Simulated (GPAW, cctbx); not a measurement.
# YTlAg2I6: deformation density and structure factors from DFT

Question: by how much does bonding change the X-ray structure factors of YTlAg2I6, and what does a routine refinement make of it?

The start was made by putting kin elements into a known structure type; the compound need not exist, or be stable, in this form. All numbers below are calculated.

## Step 1: Relax the structure

The density hangs on the geometry, so cell and atoms are relaxed first, with the symmetry held. The cutoff is set higher than for the density because stress converges slowly with plane waves.

Settings: GPAW 26.7.0, PBE, 570 eV, 2×2×2 k-points, Fermi–Dirac width 0.05 eV, BFGS to 0.03 eV/Å.

```text
cell
1.0
     0.000000000    6.138000000    6.138000000
     6.138000000    0.000000000    6.138000000
     6.138000000    6.138000000    0.000000000
Tl I Ag Y
1 6 2 1
Direct
0.500000000 0.500000000 0.500000000
0.761000000 0.761000000 0.239000000
0.761000000 0.239000000 0.761000000
0.239000000 0.761000000 0.239000000
0.239000000 0.761000000 0.761000000
0.239000000 0.239000000 0.761000000
0.761000000 0.239000000 0.239000000
0.250000000 0.250000000 0.250000000
0.750000000 0.750000000 0.750000000
0.000000000 0.000000000 0.000000000
```

```console
$ OMP_NUM_THREADS=1 mpirun -n 4 gpaw python run.py > gpaw.log
```

```text
BFGS:    0      -24.996726        0.315343
BFGS:    1      -25.006551        0.297372
BFGS:    2      -25.045550        0.164442
BFGS:    3      -25.047443        0.152802
...
BFGS:    6      -25.090936        0.111349
BFGS:    7      -25.095471        0.033050
BFGS:    8      -25.095875        0.004201
cell  8.8705 8.8705 8.8705  60.00 60.00 60.00
volume 493.547 A^3, largest force 0.002 eV/A, largest stress 0.01 GPa
```

After 8 steps the volume has changed by +6.7 % and the energy by -0.099 eV; the largest stress left is 0.01 GPa. It took 2.9 min on 4 cores of Arm Neoverse V2 (shared host), peak memory 1.4 GiB.

Relaxed structure: Fm-3m (no. 225), a = 12.5448 Å, b = 12.5448 Å, c = 12.5448 Å, α = 90.00°, β = 90.00°, γ = 90.00°.

| atom | mult. | x | y | z |
| --- | --- | --- | --- | --- |
| Tl1 | 4 | 1/2 | 0 | 0 |
| I1 | 24 | 0 | 0 | 0.7611 |
| Ag1 | 8 | 1/4 | 3/4 | 3/4 |
| Y1 | 4 | 0 | 0 | 0 |

## Step 2: The all-electron density

X-rays see the whole electron density, so the PAW density is rebuilt with its core regions. Subtracting spherical free atoms from the same code cancels the cores and leaves the deformation density Δρ, the part due to bonding.

Settings: PBE, 450 eV, 3×3×3 k-points, Fermi–Dirac width 0.05 eV; primitive cell of 10 atoms.

```console
$ OMP_NUM_THREADS=1 mpirun -n 4 gpaw python run.py > gpaw.log
```

```text
|iter:   1|       0s |  -26.860701 | -0.78 |       |
|iter:   2|       2s |  -26.529836 | -2.29 | -1.30 |
|iter:   3|       4s |  -25.602131 | -1.53 | -1.34 |
...
|iter:   9|      15s |  -25.084815c| -6.12 | -3.80 |
|iter:  10|      17s |  -25.084791c| -6.80 | -4.27c|
|iter:  11|      19s |  -25.084782c| -7.57c| -4.78c|
```

```text
grid (90, 90, 90)  electrons 532.000  moved by bonding 1.858 e
deformation density beyond 0.5 A of the nuclei: max 0.076, min -0.056 e/A^3
atom        x       y       z   Voronoi charge  moment
Tl1    0.5000  0.5000  0.5000      0.169       0.00
I 2    0.7611  0.7611  0.2389     -0.242       0.00
I 3    0.7611  0.2389  0.7611     -0.242       0.00
I 4    0.2389  0.7611  0.2389     -0.242       0.00
I 5    0.2389  0.7611  0.7611     -0.242       0.00
I 6    0.2389  0.2389  0.7611     -0.242       0.00
I 7    0.7611  0.2389  0.2389     -0.242       0.00
Ag8    0.2500  0.2500  0.2500      0.512       0.00
Ag9    0.7500  0.7500  0.7500      0.512       0.00
Y 10   0.0000  0.0000  0.0000      0.259       0.00
mean inner potential of superposed free atoms 10.381 V
total magnetic moment 0.000 muB
```

Deformation density in a plane through the shortest contact of the I atom at the origin, in 0.01 e/Å³ (clipped at ±99); x from -1.6 to 4.6 Å, y from 2.4 down to -2.4 Å:

```text
  0   0   0   0   0   0   0   0   1   1  -1  -2  -2   0   1   0
  0   0   0   0   0   0   0   0   1   2   4   5   4   3   1   0
  0   0   0   1   1   0   0   0   0   1   4   7   5   2   0   0
  0   0   1   1   1   1   1   0  -1  -1   1   4   2  -1  -1   0
  0   1   1   1   0   0   2   2   0  -3  -1   6   1  -4  -1   2
  1   1   1   0   .  -2   3   5   2   0  -1   .  -2   0   1   5
  1   1   0   .   .   1   3   7   4   5   0   .   .   7   4   7
  1   1   1   0   .  -2   3   5   2   0  -1   .  -3   0   1   5
  0   1   1   1   0   0   2   2   0  -3  -1   6   1  -4  -1   2
  0   0   1   1   1   1   1   0  -1  -1   1   4   2  -1  -1   0
  0   0   0   1   1   0   0   0   0   1   4   7   5   2   0   0
  0   0   0   0   0   0   0   0   1   2   4   5   4   3   1   0
  0   0   0   0   0   0   0   0   1   1  -1  -2  -2   0   1   0
```

Atoms in or within 0.15 Å of the plane: I (0.0, 0.0), Y (3.0, 0.0) Å. Dots mark points within about 0.45 Å of a nucleus; large values next to them are atomic features.

I gains most (-0.24 e) and Ag loses most (+0.51 e); I is the most electronegative element, but the order of the others doesn't follow electronegativity. Such charges fall far short of formal ones, since overlapping free atoms already put density on their neighbours. Along the shortest contact from the I atom at the map's origin, I–Y at 3.00 Å, Δρ is +0.06 e/Å³ at the midpoint and highest, +0.07, 1.25 Å from I (points within 0.5 Å of a nucleus left out): a modest build-up. At the midpoints of other shortest contacts it is +0.01 (Tl–I, 3.28 Å) e/Å³. Point values carry grid noise of about 0.01 e/Å³. The run needed 11 iterations, 31 s.

## Step 3: Structure factors

The Fourier components of Δρ, added to those of the free atoms, give the static X-ray structure factors; the Mott–Bethe relation turns them into the Fourier components V of the potential that fast electrons feel.

```text
static structure factors of the conventional cell: F in electrons, V (Mott-Bethe) in volts
   h  k  l      d  |F| table  |F| free   |F| DFT   change   |V| free  |V| DFT  change %
   1  1  1  7.2427    81.875    81.546    81.081   -0.465     0.296    0.239    -19.2
   0  2  0  6.2724   505.780   505.812   508.638    2.825     2.405    2.147    -10.7
   0  2  2  4.4353   409.666   409.475   406.471   -3.004     1.407    1.544      9.8
   1  3  1  3.7824   188.121   187.869   188.029    0.160     0.305    0.300     -1.7
   2  2  2  3.6214  1011.584  1011.770  1012.902    1.132     4.379    4.344     -0.8
   0  4  0  3.1362  1810.376  1810.526  1811.258    0.733     6.873    6.857     -0.2
   1  3  3  2.8780   278.936   278.921   279.481    0.560     0.693    0.683     -1.6
   0  4  2  2.8051   433.056   433.718   433.689   -0.029     1.497    1.497      0.0
   2  4  2  2.5607   360.056   359.059   359.429    0.370     0.986    0.980     -0.6
   3  3  3  2.4142   361.042   361.158   361.866    0.708     0.971    0.961     -1.0
   1  5  1  2.4142     9.949    10.098    10.202    0.104     0.357    0.356     -0.4
   0  4  4  2.2176  1631.072  1630.965  1630.574   -0.391     5.299    5.303      0.1
   1  5  3  2.1205    81.752    81.655    81.940    0.285     0.002    0.005        -
   2  4  4  2.0908   389.822   390.336   388.774   -1.561     1.105    1.121      1.4
```

The largest X-ray change is -3.00 e on 022, 0.7 % of |F|. For electrons V goes as (Z − F)/g², so a change of F counts against Z − F, which is small at low angle and wherever the atoms' terms cancel: |V| of 111 moves by -19.2 % (0.30 to 0.24 V) against -0.6 % in |F|. The last three rows still change by up to 1.56 e; the table stops while the angles are still low. The tabulated Hartree–Fock atoms differ from the free DFT atoms by up to 1.00 e, so the choice of reference atom matters too.

## Step 4: What a spherical-atom refinement makes of it

Routine crystallography fits spherical atoms. To see the bias, intensities are simulated from tabulated atoms plus the DFT change ΔF, so that bonding alone can misfit (16528 reflections of the full sphere, merged to the counts below, to 0.5 Å, 1 % proportional noise plus counting noise, assumed isotropic U as listed, Δρ smeared by the mean U) and refined with cctbx over different ranges.

| range | data | R1 | GooF | U Tl1 (true 0.0061) | U I1 (true 0.0073) | U Ag1 (true 0.0076) | U Y1 (true 0.0082) | largest shift (Å) | Δρ max, min (e/Å³) |
| --- | --- | --- | --- | --- | --- | --- | --- | --- | --- |
| all data | 475 | 0.0027 | 0.93 | 0.0061 | 0.0073 | 0.0076 | 0.0082 | 0.0000 | 0.32, -0.22 |
| low resolution, d > 0.84 | 121 | 0.0022 | 0.93 | 0.0061 | 0.0073 | 0.0075 | 0.0081 | 0.0001 | 0.16, -0.14 |
| high order, d < 0.75 | 313 | 0.0033 | 0.93 | 0.0061 | 0.0073 | 0.0076 | 0.0082 | 0.0000 | 0.18, -0.24 |
| occupancies free, d > 0.7 | 191 | 0.0022 | 0.93 | 0.0061 | 0.0073 | 0.0076 | 0.0082 | 0.0000 | 0.17, -0.14 |

With all data GooF is 0.93, so at this noise the bonding hardly shows; the top residual peak lies 1.49 Å from I and 1.51 Å from Y, between them. No U is off by more than 3 s.u. at low resolution. With Tl1 held at 1 and the scale free, the other occupancies refine to I1 1.000(0.001), Ag1 1.001(0.001) and Y1 0.999(0.001), within three s.u. of full.

## Step 5: Answer

Bonding moves 1.86 e in the primitive cell of YTlAg2I6 and changes the structure factors of the conventional cell in the table above by at most 3.00 e (022, 0.7 %). The shortest bond, I–Y, has Δρ = +0.06 e/Å³ at its midpoint. With all data GooF is 0.93, so at this noise the bonding hardly shows. Limits: static density, frozen cores, no spin–orbit coupling.

[Outputs are excerpts: Python notices, other lines and further rows are left out; steps that failed or that the build refused (PBEsol, TPSS) are not shown.]

[Logs are printed without paths, hosts, clocks, repeated set-up lines and the standing remarks that a program may print on its own settings, such as how far it seeks lower states.]
